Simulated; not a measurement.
# SrS (001) on TaN(001): work function and capacitance, part 5 of 5

Wanted: Δφ, ε and EOT of SrS (001) on TaN(001).

Plane-wave DFT, LDA, built-in PAW.

So far, work function, upper face (eV): step 2 (the bare metal) 3.60; step 3 (18 atoms, units 1) 2.35; step 6 (20 atoms, units 2) 2.40; step 9 (22 atoms, units 3) 2.28; step 12 (26 atoms, units 5) 2.54.

## (13) Single point, 26 atoms, units 5, field 0.1 V/Å

File input.yaml:

```yaml
crystal:
  lattice:
    - [4.25678282, 0.0, 0.0]
    - [0.0, 4.25678282, 0.0]
    - [0.0, 0.0, 39.5391153247]
  atoms:
    - { symbol: Ta, position: [0.0, 0.5, 0.2276226953] }
    - { symbol: Ta, position: [0.5, 0.0, 0.2276226953] }
    - { symbol: "N", position: [0.0, 0.0, 0.2276226953] }
    - { symbol: "N", position: [0.5, 0.5, 0.2276226953] }
    - { symbol: Ta, position: [0.0, 0.0, 0.2833617212] }
    - { symbol: Ta, position: [0.5, 0.5, 0.2833617212] }
    - { symbol: "N", position: [0.0, 0.5, 0.2833617212] }
    - { symbol: "N", position: [0.5, 0.0, 0.2833617212] }
    - { symbol: Ta, position: [0.0, 0.5, 0.3427398006] }
    - { symbol: Ta, position: [0.5, 0.0, 0.3427398006] }
    - { symbol: "N", position: [0.0, 0.0, 0.3396949261] }
    - { symbol: "N", position: [0.5, 0.5, 0.33911107] }
    - { symbol: Ta, position: [0.0, 0.0, 0.3958586123] }
    - { symbol: Ta, position: [0.5, 0.5, 0.3914959304] }
    - { symbol: "N", position: [0.0, 0.5, 0.4001519008] }
    - { symbol: "N", position: [0.5, 0.0, 0.4001519008] }
    - { symbol: Sr, position: [0.5, 0.5, 0.4716220109] }
    - { symbol: S, position: [0.0, 0.0, 0.4669819539] }
    - { symbol: Sr, position: [0.0, 0.0, 0.5433133164] }
    - { symbol: S, position: [0.5, 0.5, 0.5437695112] }
    - { symbol: Sr, position: [0.5, 0.5, 0.6180058333] }
    - { symbol: S, position: [0.0, 0.0, 0.6172831859] }
    - { symbol: Sr, position: [0.0, 0.0, 0.692077906] }
    - { symbol: S, position: [0.5, 0.5, 0.6918380993] }
    - { symbol: Sr, position: [0.5, 0.5, 0.7645743043] }
    - { symbol: S, position: [0.0, 0.0, 0.7659046509] }
kpoints:
  mp_grid: { grid: [8, 8, 1] }
hamiltonian:
  xc: lda
scf:
  occupations: { method: fermi_dirac, width: 0.1 }
  convergence: { dr2_threshold: 1.0e-10 }
efield:
  axis: 3
  dipole_correction: true
  ramp_position: 0.97
  ramp_width: 0.06
  amplitude: 0.1
output:
  write_potential: true
  write_density: true
  volumetric_format: npy
```

Started as:

```console
> dft run input.yaml --threads 4 --pin off --max-ram 12288MiB --backend cpu --events-out ev --progress --plain --runs-dir out
```

Numbers of over 12 decimals in the logs are rounded to 6 here.

The program printed:

```text
[...]
Crystal: 26 atoms, lattice volume = 716.457 Å³
Basis set: ecut = 420 eV, 13917 PW (Γ)
Bands: 138, of which v1, the nominal top of the filled ones, is band 112 counted from 1 (111 counted from 0)
Symmetry: 8 space group operations
[...]
k-points: 15 of 64
[...]
k-point 0: bands = [... 108 lower, 4.5095, 4.5095, 4.5218, 4.5218, 5.5221, 5.5221, 5.9239, 6.6134, ... 22 higher]
  k-point 1: bands = [... 108 lower, 4.3651, 4.5344, 4.6905, 4.6996, 5.3490, 5.7087, 6.0428, 6.9480, ... 22 higher]
  k-point 2: bands = [... 108 lower, 4.6805, 4.9945, 5.4087, 5.4933, 5.8584, 6.1358, 6.5272, 6.5850, ... 22 higher]
  k-point 14: bands = [... 108 lower, 7.0732, 7.7010, 7.7203, 7.7203, 7.8070, 7.8070, 7.8675, 7.9072, ... 22 higher]
[key lines of the parts left out:]
SCF converged after 30 iterations
Free energy (F): -102057.330538 eV
Fermi energy:    6.707230 eV
Dipole field:    D = 0.101600 V/Å  (p = 0.402275 e·Å, saw-weighted, corrected)
```

Elapsed: 4.1 min, on 4 threads of Arm Neoverse V1, shared host; peak memory 2.9 GiB.

The dipole is 0.402 e·Å.

## (14) Atoms held, 26 atoms, units 5, field -0.1 V/Å

input.yaml, as its differences from that of step 13:

```diff
@@ -44,3 +44,3 @@
   ramp_width: 0.06
-  amplitude: 0.1
+  amplitude: -0.1
 output:
```

The program printed:

```text
[...]
Crystal: 26 atoms, lattice volume = 716.457 Å³
Basis set: ecut = 420 eV, 13917 PW (Γ)
Bands: 138, of which v1, the nominal top of the filled ones, is band 112 counted from 1 (111 counted from 0)
Symmetry: 8 space group operations
[...]
k-points: 15 of 64
[...]
k-point 0: bands = [... 108 lower, 4.4459, 4.4459, 4.6109, 4.6109, 5.6198, 5.6198, 6.0403, 6.6784, ... 22 higher]
  k-point 1: bands = [... 108 lower, 4.2933, 4.6313, 4.7873, 4.7974, 5.4466, 5.8104, 6.1555, 7.0442, ... 22 higher]
  k-point 2: bands = [... 108 lower, 4.7773, 5.0923, 5.5057, 5.5904, 5.9559, 6.2513, 6.6255, 6.6815, ... 22 higher]
  k-point 14: bands = [... 108 lower, 7.1775, 7.7432, 7.7432, 7.7994, 7.8977, 7.8977, 7.9647, 8.0041, ... 22 higher]
[key lines of the parts left out:]
SCF converged after 22 iterations
Free energy (F): -102057.298120 eV
Fermi energy:    6.805483 eV
Dipole field:    D = -0.019912 V/Å  (p = -0.078838 e·Å, saw-weighted, corrected)
```

Wall time 3.6 min (4 threads); peak memory 2.9 GiB; 14 min of CPU time.

The dipole is -0.0788 e·Å.

## (15) Work function against thickness

This step: plane-wave DFT, LDA, built-in PAW; work function against the film's thickness.

The runs are now put side by side.

The work function, upper face by units of the film:

```
units of the film  work function, upper face (eV)
             0.00                            3.60
             1.00                            2.35
             2.00                            2.40
             3.00                            2.28
             5.00                            2.54
```

Table of dipole along the normal by units of the film:

```
units of the film  dipole along the normal (e·Å)
             0.00                         0.0563
             1.00                          0.173
             2.00                          0.176
             3.00                          0.188
             5.00                          0.162
```

## (16) A changed input

This step: plane-wave DFT, LDA, built-in PAW.

System of this step: 1 unit of SrS (001) on TaN(001). The cell holds 18 atoms: 8 Ta, 8 N, 1 Sr and 1 S. Cell: a = 4.257 Å, b = 4.257 Å, c = 27.499 Å, α = 90.0°, β = 90.0°, γ = 90.0°. Regions: metal, 16 atoms (8 Ta and 8 N); film, 2 atoms (1 Sr and 1 S). Vacuum lies along c.

A run with a changed input: it repeats the earlier run at 0.1 V/Å, 1 unit with scf.occupations.method from fermi_dirac to gaussian, scf.occupations.width from 0.1 to 0.01, crystal.symmetry to detect: false and basis.ecutrho_ratio to 6.

File input.yaml:

```yaml
crystal:
  lattice:
    - [4.25678282, 0.0, 0.0]
    - [0.0, 4.25678282, 0.0]
    - [0.0, 0.0, 27.4991153247]
  atoms:
    - { symbol: Ta, position: [0.0, 0.5, 0.327283256] }
    - { symbol: Ta, position: [0.5, 0.0, 0.327283256] }
    - { symbol: "N", position: [0.0, 0.0, 0.327283256] }
    - { symbol: "N", position: [0.5, 0.5, 0.327283256] }
    - { symbol: Ta, position: [0.0, 0.0, 0.407426626] }
    - { symbol: Ta, position: [0.5, 0.5, 0.407426626] }
    - { symbol: "N", position: [0.0, 0.5, 0.407426626] }
    - { symbol: "N", position: [0.5, 0.0, 0.407426626] }
    - { symbol: Ta, position: [0.0, 0.5, 0.4931697629] }
    - { symbol: Ta, position: [0.5, 0.0, 0.4931697629] }
    - { symbol: "N", position: [0.0, 0.0, 0.4881700545] }
    - { symbol: "N", position: [0.5, 0.5, 0.4875800277] }
    - { symbol: Ta, position: [0.0, 0.0, 0.5702749053] }
    - { symbol: Ta, position: [0.5, 0.5, 0.5637025738] }
    - { symbol: "N", position: [0.0, 0.5, 0.5748758925] }
    - { symbol: "N", position: [0.5, 0.0, 0.5748758925] }
    - { symbol: Sr, position: [0.5, 0.5, 0.678532871] }
    - { symbol: S, position: [0.0, 0.0, 0.6685096575] }
  symmetry: { detect: false }
kpoints:
  mp_grid: { grid: [8, 8, 1] }
hamiltonian:
  xc: lda
scf:
  occupations: { method: gaussian, width: 0.01 }
  convergence: { dr2_threshold: 1.0e-10 }
efield:
  axis: 3
  dipole_correction: true
  ramp_position: 0.97
  ramp_width: 0.06
  amplitude: 0.1
output:
  write_potential: true
  write_density: true
  volumetric_format: npy
basis:
  ecutrho_ratio: 6
```

The program printed:

```text
[...]
Crystal: 18 atoms, lattice volume = 498.289 Å³
Basis set: ecut = 420 eV, 9699 PW (Γ)
Bands: 98, of which v1, the nominal top of the filled ones, is band 80 counted from 1 (79 counted from 0)
Symmetry: 1 space group operations
k-points: 34 of 64 (time reversal used)
[...]
SCF iter   1: F=—  HF=-84800.085097 eV  |F-HF|=—  |Δ(HF+E_count)|=         —  Δρ=9.26e-2  dr2=8.08e1  ethr=3.10e-3  p=0.131 e·Å  D=4.75e-2 V/Å  ΔV_dip=-1.31 eV  dr2_dipole=1.85e0  V_vac-E_F(+/−)=7.39/6.17 eV  ⟨swp⟩=10.6  Hψ=17677  notcnv=0  defer=94
[...]
SCF iter  19: F=-84783.947532 eV  HF=-84783.947532 eV  |F-HF|=7.28e-11  |Δ(HF+E_count)|=  8.73e-11  Δρ=5.31e-8  dr2=4.91e-11  ethr=1.00e-12  p=0.321 e·Å  D=1.17e-1 V/Å  ΔV_dip=-3.21 eV  dr2_dipole=5.85e-12  V_vac-E_F(+/−)=2.84/3.54 eV  ⟨swp⟩=1.8  Hψ=6449  notcnv=0
SCF 1 converged in 19 iterations: F = -84783.947532 eV  dr2 = 4.91e-11
[...]
SCF converged after 19 iterations
Free energy (F): -84783.947532 eV
[...]
Internal energy: -84783.946949 eV  (E = F + TS)
E sigma→0 (E₀):  -84783.947241 eV
Entropy (-TS):   -0.000583 eV (-0.032 meV/atom)
Fermi energy:    6.306801 eV
Dipole field:    D = 0.116713 V/Å  (p = 0.321396 e·Å, saw-weighted, corrected)
Work function:   not extracted (applied field tilts the vacuum); planar V_es + V_field profile in the machine report
[...]
--- Band table (eV; the first three rows and the last of 34) ---
  k-point 0: bands = [... 76 lower, 3.7575, 3.7575, 4.2076, 4.2076, 5.2357, 5.2357, 5.4589, 6.5184, ... 14 higher]
  k-point 1: bands = [... 76 lower, 3.8033, 4.1859, 4.3156, 4.3343, 5.0607, 5.3728, 5.5920, 6.5546, ... 14 higher]
  k-point 2: bands = [... 76 lower, 4.3094, 4.6823, 5.0514, 5.1073, 5.4827, 5.7333, 6.0957, 6.1762, ... 14 higher]
  k-point 33: bands = [... 76 lower, 7.4328, 7.4328, 7.5067, 7.5361, 7.6928, 7.8515, 7.8515, 8.0055, ... 14 higher]
```

It took 2 min on 4 threads; peak memory 2.4 GiB; 7.9 min of CPU time.

This step gave:

```
energy at zero smearing : -84783.9472 eV
dipole along the normal : 0.3214 e·Å
```

```
                     quantity  this run  earlier run  difference
dipole along the normal (e·Å)    0.3214       0.3162      0.0052
```

It moves by +0.00521 e·Å.

## (17) A changed input

An input spoilt on purpose, to show how the run answers: it repeats the earlier run at 0.1 V/Å, 1 unit with efield.amplitude from 0.1 to 3.0, and scf.max_iter set to 75.

input.yaml, as its differences from that of step 16:

```diff
@@ -24,3 +24,2 @@
     - { symbol: S, position: [0.0, 0.0, 0.6685096575] }
-  symmetry: { detect: false }
 kpoints:
@@ -30,4 +29,5 @@
 scf:
-  occupations: { method: gaussian, width: 0.01 }
+  occupations: { method: fermi_dirac, width: 0.1 }
   convergence: { dr2_threshold: 1.0e-10 }
+  max_iter: 75
 efield:
@@ -37,3 +37,3 @@
   ramp_width: 0.06
-  amplitude: 0.1
+  amplitude: 3.0
 output:
@@ -42,3 +42 @@
   volumetric_format: npy
-basis:
-  ecutrho_ratio: 6
```

The program printed:

```text
[...]
Crystal: 18 atoms, lattice volume = 498.289 Å³
Basis set: ecut = 420 eV, 9699 PW (Γ)
Bands: 98, of which v1, the nominal top of the filled ones, is band 80 counted from 1 (79 counted from 0)
Symmetry: 8 space group operations
[...]
k-points: 15 of 64
[...]
SCF iter   1: F=—  HF=-84809.451425 eV  |F-HF|=—  |Δ(HF+E_count)|=         —  Δρ=9.45e-2  dr2=1.53e2  ethr=3.10e-3  p=4.343 e·Å  D=1.58e0 V/Å  ΔV_dip=-43.37 eV  dr2_dipole=2.96e1  V_vac-E_F(+/−)=25.10/4.86 eV  ⟨swp⟩=15.5  Hψ=10022  notcnv=0  defer=9
[...]
SCF iter  18: F=-84790.711146 eV  HF=-84790.711146 eV  |F-HF|=1.75e-10  |Δ(HF+E_count)|=  4.37e-11  Δρ=6.53e-8  dr2=3.71e-11  ethr=1.00e-12  p=4.241 e·Å  D=1.54e0 V/Å  ΔV_dip=-42.35 eV  dr2_dipole=1.37e-12  V_vac-E_F(+/−)=21.09/0.28 eV  ⟨swp⟩=28.5  Hψ=10806  notcnv=0
WARN: efield: at this solve's end the planar-averaged density reaches 2.84e-3 e/Å³ inside the ramp window [0.9336, 0.1858] (bound 1e-5 e/Å³); the window's nearer edge stands 3.89 Å from this solve's nearest atom along the axis. Its free energy, forces, stress, dipole, levels and responses can be off, and this figure does not tell by how much. The cell may have no vacuum along `efield.axis`. A short vacuum, a low `basis.ecutwfc` or `basis.ecutrho_ratio` and negative occupations (`scf.occupations.method`) can put density there. See the manual's quickstart, § The vacuum guard
SCF 1 converged in 18 iterations: F = -84790.711146 eV  dr2 = 3.71e-11
[...]
SCF converged after 18 iterations
Free energy (F): -84790.711146 eV
[...]
Internal energy: -84790.480905 eV  (E = F + TS)
E sigma→0 (E₀):  -84790.596025 eV
Entropy (-TS):   -0.230241 eV (-12.791 meV/atom)
Fermi energy:    5.190478 eV
Dipole field:    D = 1.539939 V/Å  (p = 4.240562 e·Å, saw-weighted, corrected)
Work function:   not extracted (applied field tilts the vacuum); planar V_es + V_field profile in the machine report
[...]
Vacuum region:   at the solve's end the planar-averaged density reaches 2.84e-3 e/Å³ inside the ramp window [0.9336, 0.1858] (bound 1e-5 e/Å³)
[...]
--- Band table (eV; the first three rows and the last of 15) ---
  k-point 0: bands = [... 76 lower, 2.8182, 2.8182, 3.3699, 3.3699, 4.1599, 4.1599, 4.1618, 5.5704, ... 14 higher]
  k-point 1: bands = [... 76 lower, 2.9170, 3.1849, 3.2966, 3.2973, 3.9913, 4.1289, 4.4529, 5.4680, ... 14 higher]
  k-point 2: bands = [... 76 lower, 3.2603, 3.6117, 3.9604, 4.0118, 4.3690, 4.3829, 5.0875, 5.1083, ... 14 higher]
  k-point 14: bands = [... 76 lower, 6.3159, 6.3159, 6.3906, 6.4300, 6.5986, 6.7928, 6.7928, 6.9392, ... 14 higher]
```

The job ended after 75 s (4 threads; peak memory 1.7 GiB; 5 min of CPU time).

```
                     quantity  this run  earlier run  difference
dipole along the normal (e·Å)     4.241       0.3162         3.9
```

The applied field differs between the two, so the dipoles differ in any case.

In so strong a field the program warns of density in the ramp of the sawtooth; these numbers are not the system's.

## (18) Outcome

* work function of the strained metal: 3.60 eV
* work function with 1 unit: 2.35 eV
* work function with 2 units: 2.40 eV
* work function with 3 units: 2.28 eV
* work function with 5 units: 2.54 eV

The thickest film changes the work function by -1.06 eV, to 2.54 eV; no ε of the film was obtained. The change has not levelled off over these thicknesses. A fall is what compression of the metal's electron tail, or electrons passing from film to metal, would give. In some field runs the program warns of electrons in the vacuum, so the response of those films is left out. Film thickness counts from the metal's top layer to the film's top atom, and the fit includes the thinnest film, which has no interior. The metal is strained by -1.9 % against its tabulated lattice to fit the film, and one registry was run.

[Logs are printed without paths, hosts, clocks, repeated set-up lines and the standing remarks that a program may print on its own settings, such as how far it seeks lower states.]

[Hosts, paths, dates, database ids (printed as entryN), source tags and the programs' standing remarks are cut or masked in the printed files.]

[Maps of the electrostatic potential energy from the program leave out the sawtooth potential of an applied field or a dipole correction, so their vacuum need not be flat; planar profiles and work functions include it.]
